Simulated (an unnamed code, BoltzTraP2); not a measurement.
# Band extrema and thermoelectric coefficients of LiLaO2 (invented, alpha-NaFeO2 type), part 2 of 4

How do electrons and holes move in LiLaO2 (invented, alpha-NaFeO2 type)? Find the band edges, their curvature and the transport coefficients against doping.

unnamed code; DFT PBE, scalar-relativistic, plane waves, PAW.

So far, gap on the ground-state mesh (eV): step 2 (a first look on a coarse mesh) 2.71; step 3 (rough relaxation) 4.13; step 4 (relaxation) 4.14; step 5 (tighter thresholds) 4.14. The relaxed cell has a = 3.640, c = 15.334 Å (conventional setting).

## (6) Bands over the whole zone

Transport needs the bands over the whole zone. They are solved at fixed density on 18×18×18 points, with empty bands.

input.yaml reads:

```yaml
crystal:
  lattice:
    - [1.8198819584, 1.0507093386, 5.1114468042]
    - [-1.8198819584, 1.0507093386, 5.1114468042]
    - [0.0, -2.1014186772, 5.1114468042]
  atoms:
    - { symbol: Li, position: [1.0, 0.0, 0.0] }
    - { symbol: La, position: [0.5, 0.5, 0.5] }
    - { symbol: O, position: [0.2467036972, 0.2467036972, 0.2467036972] }
    - { symbol: O, position: [0.7532963028, 0.7532963028, 0.7532963028] }
kpoints:
  mp_grid: { grid: [9, 9, 9] }
  band_path:
    path:
      - [[0.0, 0.0, 0.0], [0.5, 0.5, 0.5], [0.80516337, 0.19483663, 0.5]]
      - [[0.5, -0.19483663, 0.19483663], [0.5, 0.0, 0.0], [0.0, 0.0, 0.0], [0.34741831, -0.34741831, 0.0]]
      - [[0.65258169, 0.0, 0.34741831], [0.5, 0.0, 0.5], [0.0, 0.0, 0.0]]
    npoints: 8
hamiltonian:
  xc: pbe
scf:
  occupations: { method: gaussian, width: 0.01 }
  n_extra_bands: 10
output:
  eigenvalues: true
  boltztrap: { nscf_kmesh: [18, 18, 18] }
checkpoint:
  read: start.run
  write: ck
  compress: false
  write_wavefunctions: false
  write_every: 100000
```

On the command line:

```sh
> dft run input.yaml --threads 2 --pin off --max-ram 5120MiB --backend cpu --events-out ev --progress --plain --runs-dir out
```

Numbers of over 12 decimals in the logs are rounded to 6 here.

What it wrote:

```text
Warning: checkpoint.read: basis.xc_grid differs: saved 2, current 1 (points along each axis for each point of the dense box; where the key is left out runs that use forces, runs that use the stress, dielectric runs by a finite field, finite-displacement phonons, runs of phonons.displacement_patterns under a GGA or a meta-GGA, phonons by method: dfpt, dielectric runs by the response, runs on support functions, runs on [...]
[...]
Crystal: 4 atoms, lattice volume = 58.644 Å³
Basis set: ecut = 420 eV, 1157 PW (Γ), FFT grids on a1−a3, a2−a3, a3
Bands: 23, of which v1, the nominal top of the filled ones, is band 13 counted from 1 (12 counted from 0)
Symmetry: 12 space group operations
[...]
k-points: 85 of 729
[...]
SCF iter   6: F=-7595.206861 eV  HF=-7595.206861 eV  |F-HF|=2.73e-12  |Δ(HF+E_count)|=    0.00e0  Δρ=1.37e-8  dr2=1.22e-13  ethr=1.00e-12  ⟨swp⟩=1.0  Hψ=4250  notcnv=0
SCF 1 converged in 6 iterations: F = -7595.206861 eV  dr2 = 1.22e-13
[...]
NSCF: frozen V_eff on 59 k-points
[...]
SCF converged after 6 iterations
Free energy (F): -7595.206861 eV
[...]
Internal energy: -7595.206861 eV  (E = F + TS)
E sigma→0 (E₀):  -7595.206861 eV
Fermi energy:    9.192514 eV
[...]
--- Band table (eV; the first three rows and the last of 85) ---
  k-point 0: bands = [... 9 lower, 5.0042, 6.5235, 6.5235, 6.6265, 11.5699, 11.9366, 12.5878, 12.5878, ... 6 higher]
  k-point 1: bands = [... 9 lower, 5.1204, 6.2922, 6.5165, 6.6378, 11.7420, 11.9508, 12.5298, 12.5369, ... 6 higher]
  k-point 2: bands = [... 9 lower, 5.6067, 5.8015, 6.5678, 6.6040, 11.4687, 12.3987, 12.4439, 12.6025, ... 6 higher]
  k-point 84: bands = [... 9 lower, 5.5300, 5.7997, 6.3364, 6.4075, 11.7498, 12.5322, 12.5544, 12.6750, ... 6 higher]
```

The job ended after 10 s (2 threads of Arm Neoverse V2, shared host; peak memory 0.58 GiB; 20 s of CPU time).

Numbers from this step:

```yaml
free_energy: -7595.2069 eV
```

Electronic bands along the path, in eV, zero at the Fermi level of the run; v1 is the highest filled band, c1 the lowest empty one:

| point | v4 | v3 | v2 | v1 | c1 | c2 | c3 | c4 |
| --- | --- | --- | --- | --- | --- | --- | --- | --- |
| Γ | -4.19 | -2.67 | -2.67 | -2.57 | 2.38 | 2.74 | 3.40 | 3.40 |
| halfway | -4.15 | -2.95 | -2.70 | -2.70 | 2.61 | 2.97 | 3.40 | 3.40 |
| T | -3.83 | -3.73 | -2.74 | -2.74 | 2.74 | 3.36 | 3.40 | 3.40 |
| halfway | -3.79 | -3.07 | -2.63 | -2.55 | 2.24 | 3.04 | 3.28 | 3.32 |
| H2 | -3.67 | -3.30 | -2.48 | -2.24 | 2.60 | 2.64 | 2.97 | 3.34 |
| jump to H0 | -3.67 | -3.30 | -2.48 | -2.24 | 2.60 | 2.64 | 2.97 | 3.34 |
| halfway | -3.57 | -2.88 | -2.85 | -2.24 | 2.55 | 2.93 | 2.98 | 3.32 |
| L | -3.99 | -3.12 | -2.28 | -2.03 | 2.41 | 3.08 | 3.12 | 3.27 |
| halfway | -3.60 | -3.32 | -2.62 | -2.59 | 2.24 | 3.18 | 3.23 | 3.45 |
| Γ | -4.19 | -2.67 | -2.67 | -2.57 | 2.38 | 2.74 | 3.40 | 3.40 |
| halfway | -3.51 | -3.25 | -3.02 | -2.56 | 2.24 | 3.04 | 3.33 | 3.38 |
| S0 | -3.69 | -3.02 | -2.74 | -2.23 | 2.58 | 2.75 | 2.89 | 3.34 |
| jump to S2 | -3.69 | -3.02 | -2.74 | -2.23 | 2.58 | 2.75 | 2.89 | 3.34 |
| halfway | -3.26 | -2.90 | -2.65 | -2.38 | 2.19 | 2.96 | 3.03 | 3.26 |
| F | -2.98 | -2.91 | -2.62 | -2.60 | 2.05 | 3.03 | 3.09 | 3.22 |
| halfway | -3.88 | -3.68 | -2.61 | -2.38 | 2.16 | 3.17 | 3.25 | 3.44 |
| Γ | -4.19 | -2.67 | -2.67 | -2.57 | 2.38 | 2.74 | 3.40 | 3.40 |

On this path the gap is indirect, 4.08 eV, with the valence top at L and the conduction bottom at F. The least direct gap is 4.45 eV.

## (7) Locating the extrema

An extremum need not lie on a mesh point. Small steps around each candidate give slope and curvature, and a Newton step moves towards the true extremum.

input.yaml, the sections that differ from step 6:

```yaml
kpoints:
  mp_grid: { grid: [9, 9, 9] }
output:
  eigenvalues: true
  eigenstates:
    kpoints:
      - [0.055555556, 0.388888889, -0.333333333]
      - [0.071928389, 0.372516055, -0.333333333]
      - [0.065008416, 0.398341749, -0.352239053]
      - [0.101541433, 0.434874766, -0.287347456]
      - [0.073817079, 0.383995728, -0.346701696]
      - [0.060448716, 0.370627366, -0.319964971]
      - [0.099649823, 0.409828473, -0.300816407]
      - [0.034615971, 0.344794621, -0.365850259]
      - [0.094756663, 0.428089996, -0.31418477]
      - [0.029722811, 0.363056144, -0.379218622]
      - [0.039182722, 0.405261723, -0.333333333]
      - [0.046102696, 0.379436029, -0.314427613]
      - [0.009569678, 0.342903011, -0.379319211]
      - [0.037294032, 0.393782049, -0.319964971]
      - [0.050662395, 0.407150412, -0.346701696]
      - [0.011461288, 0.367949305, -0.365850259]
      - [0.07649514, 0.432983157, -0.300816407]
      - [0.016354448, 0.349687782, -0.352481896]
      - [0.0813883, 0.414721633, -0.287448045]
# crystal, hamiltonian, scf, checkpoint: as in step 6
```

What it wrote:

```text
[...]
Crystal: 4 atoms, lattice volume = 58.644 Å³
Basis set: ecut = 420 eV, 1157 PW (Γ), FFT grids on a1−a3, a2−a3, a3
Bands: 23, of which v1, the nominal top of the filled ones, is band 13 counted from 1 (12 counted from 0)
Symmetry: 12 space group operations
[...]
k-points: 85 of 729
[...]
SCF iter   6: F=-7595.206861 eV  HF=-7595.206861 eV  |F-HF|=2.73e-12  |Δ(HF+E_count)|=    0.00e0  Δρ=1.37e-8  dr2=1.22e-13  ethr=1.00e-12  ⟨swp⟩=1.0  Hψ=4250  notcnv=0
SCF 1 converged in 6 iterations: F = -7595.206861 eV  dr2 = 1.22e-13
[...]
SCF converged after 6 iterations
Free energy (F): -7595.206861 eV
[...]
Internal energy: -7595.206861 eV  (E = F + TS)
E sigma→0 (E₀):  -7595.206861 eV
Fermi energy:    9.192514 eV
[...]
--- Band table (eV; the first three rows and the last of 85) ---
  k-point 0: bands = [... 9 lower, 5.0042, 6.5235, 6.5235, 6.6265, 11.5699, 11.9366, 12.5878, 12.5878, ... 6 higher]
  k-point 1: bands = [... 9 lower, 5.1204, 6.2922, 6.5165, 6.6378, 11.7420, 11.9508, 12.5298, 12.5369, ... 6 higher]
  k-point 2: bands = [... 9 lower, 5.6067, 5.8015, 6.5678, 6.6040, 11.4687, 12.3987, 12.4439, 12.6025, ... 6 higher]
  k-point 84: bands = [... 9 lower, 5.5300, 5.7997, 6.3364, 6.4075, 11.7498, 12.5322, 12.5544, 12.6750, ... 6 higher]
```

Run time: 2.6 s. Hardware: 2 threads; peak memory 0.39 GiB; 5 s of CPU time.

## (8) Locating the extrema

input.yaml, the sections that differ from step 7:

```yaml
output:
  eigenvalues: true
  eigenstates:
    kpoints:
      - [0.010024552, 0.367612888, -0.35652171]
      - [0.015482163, 0.362155276, -0.35652171]
      - [0.013175506, 0.370763841, -0.362823617]
      - [0.025353178, 0.382941514, -0.341193084]
      - [0.016111727, 0.365981834, -0.360977831]
      - [0.011655606, 0.361525713, -0.352065589]
      - [0.024722641, 0.374592749, -0.345682735]
      - [0.003044691, 0.352914798, -0.367360685]
      - [0.023091588, 0.380679923, -0.350138855]
      - [0.001413637, 0.359001973, -0.371816806]
      - [0.004566941, 0.373070499, -0.35652171]
      - [0.006873599, 0.364461934, -0.350219803]
      - [-0.005304074, 0.352284262, -0.371850336]
      - [0.003937378, 0.369243941, -0.352065589]
      - [0.008393499, 0.373700062, -0.360977831]
      - [-0.004673537, 0.360633026, -0.367360685]
      - [0.017004414, 0.382310977, -0.345682735]
      - [-0.003042484, 0.354545852, -0.362904564]
      - [0.018635467, 0.376223802, -0.341226614]
# crystal, kpoints, hamiltonian, scf, checkpoint: as in step 7
```

What it wrote:

```text
[...]
Crystal: 4 atoms, lattice volume = 58.644 Å³
Basis set: ecut = 420 eV, 1157 PW (Γ), FFT grids on a1−a3, a2−a3, a3
Bands: 23, of which v1, the nominal top of the filled ones, is band 13 counted from 1 (12 counted from 0)
Symmetry: 12 space group operations
[...]
k-points: 85 of 729
[...]
--- Band table (eV; the first three rows and the last of 85) ---
  k-point 0: bands = [... 9 lower, 5.0042, 6.5235, 6.5235, 6.6265, 11.5699, 11.9366, 12.5878, 12.5878, ... 6 higher]
  k-point 1: bands = [... 9 lower, 5.1204, 6.2922, 6.5165, 6.6378, 11.7420, 11.9508, 12.5298, 12.5369, ... 6 higher]
  k-point 2: bands = [... 9 lower, 5.6067, 5.8015, 6.5678, 6.6040, 11.4687, 12.3987, 12.4439, 12.6025, ... 6 higher]
  k-point 84: bands = [... 9 lower, 5.5300, 5.7997, 6.3364, 6.4075, 11.7498, 12.5322, 12.5544, 12.6750, ... 6 higher]
[key lines of the parts left out:]
SCF converged after 6 iterations
Free energy (F): -7595.206861 eV
Fermi energy:    9.192514 eV
```

It took 2.7 s on 2 threads; peak memory 0.38 GiB.

## (9) Curvature at the band edges

Central differences along 13 directions give the curvature at each extremum. Two step lengths are used, which the caption names.

input.yaml, the sections that differ from step 8:

```yaml
output:
  eigenvalues: true
  eigenstates:
    kpoints:
      - [0.0, -0.5, -0.5]
      - [0.002317146, -0.502317146, -0.5]
      - [0.001337805, -0.498662195, -0.502675609]
      - [0.006508096, -0.493491904, -0.493491904]
      - [0.00258444, -0.500692499, -0.501891942]
      - [0.000692499, -0.50258444, -0.498108058]
      - [0.006240388, -0.49703655, -0.495398081]
      - [-0.00296345, -0.506240388, -0.504601919]
      [... 204 more points cut here ...]
# crystal, kpoints, hamiltonian, scf, checkpoint: as in step 8
```

What it wrote:

```text
[...]
Crystal: 4 atoms, lattice volume = 58.644 Å³
Basis set: ecut = 420 eV, 1157 PW (Γ), FFT grids on a1−a3, a2−a3, a3
Bands: 23, of which v1, the nominal top of the filled ones, is band 13 counted from 1 (12 counted from 0)
Symmetry: 12 space group operations
[...]
k-points: 85 of 729
[...]
SCF iter   6: F=-7595.206861 eV  HF=-7595.206861 eV  |F-HF|=2.73e-12  |Δ(HF+E_count)|=    0.00e0  Δρ=1.37e-8  dr2=1.22e-13  ethr=1.00e-12  ⟨swp⟩=1.0  Hψ=4250  notcnv=0
SCF 1 converged in 6 iterations: F = -7595.206861 eV  dr2 = 1.22e-13
[...]
SCF converged after 6 iterations
Free energy (F): -7595.206861 eV
[...]
Internal energy: -7595.206861 eV  (E = F + TS)
E sigma→0 (E₀):  -7595.206861 eV
Fermi energy:    9.192514 eV
[...]
--- Band table (eV; the first three rows and the last of 85) ---
  k-point 0: bands = [... 9 lower, 5.0042, 6.5235, 6.5235, 6.6265, 11.5699, 11.9366, 12.5878, 12.5878, ... 6 higher]
  k-point 1: bands = [... 9 lower, 5.1204, 6.2922, 6.5165, 6.6378, 11.7420, 11.9508, 12.5298, 12.5369, ... 6 higher]
  k-point 2: bands = [... 9 lower, 5.6067, 5.8015, 6.5678, 6.6040, 11.4687, 12.3987, 12.4439, 12.6025, ... 6 higher]
  k-point 84: bands = [... 9 lower, 5.5300, 5.7997, 6.3364, 6.4075, 11.7498, 12.5322, 12.5544, 12.6750, ... 6 higher]
```

The job ended after 5.3 s (2 threads; peak memory 0.39 GiB).

This step gave:

```yaml
gap: 4.084 eV
least_direct_gap_at_the_extrema: 4.445 eV
```

Principal masses from central differences at 0.008 and 0.03 1/Å; none where several bands meet, where no mass tensor could be fitted or where the gap at the point is too small for a parabola. Band extrema:

```csv
band,point,k1,k2,k3,valleys in the zone,degeneracy,E - E_VBM (eV),direct gap there (eV),m1 (m_e),m2 (m_e),m3 (m_e),DOS mass of one valley (m_e),conductivity mass (m_e),non-parabolicity (1/eV)
conduction,F,0,-0.5,-0.5,3,1,4.084,4.65,1.29,1.77,4.34,2.14,1.91,-
conduction,Γ,0,0,0,1,1,4.41,4.943,0.453,0.453,1,0.59,0.554,-
valence,L,0,0,-0.5,3,1,0,4.445,0.505,1.59,3.34,1.39,1.03,-
valence,"(0,0.36,0.64)",0,0.3623,-0.3624,6,1,-0.1888,4.712,0.883,1.29,19.1,2.79,1.53,-
```

Cartesian directions of the cell. Directional masses, by row:

```
      band          point  branch from the edge  offset from the edge (eV)  m along 100 (m_e)  m along 010 (m_e)  m along 001 (m_e)  m along 110 (m_e)  m along 101 (m_e)  m along 011 (m_e)  m along 111 (m_e)
conduction              F                     1                          0               2.96               2.05               1.34               3.52               2.31                1.8               3.14
conduction              Γ                     1                          0              0.453              0.453              0.997              0.453              0.626              0.626              0.554
   valence              L                     1                          0               1.59              0.641               1.39              0.913               1.49               2.41               2.07
   valence  (0,0.36,0.64)                     1                          0               1.78               1.06                2.2               2.35               5.05               1.93               9.27
```

The refined gap is 4.084 eV, 59 meV under the value on the ground-state mesh, which misses an extremum. Spin–orbit coupling is left out, and with these heavy atoms it can move the edges and change the masses.

(Continued in part 3 of 4.)

[Launcher and loader lines and one remark on files are left out of these logs.]

[Logs are printed without paths, hosts, clocks, repeated set-up lines and the standing remarks that a program may print on its own settings, such as how far it seeks lower states.]

[Hosts, paths, dates, database ids (printed as entryN), source tags and the programs' standing remarks are cut or masked in the printed files.]
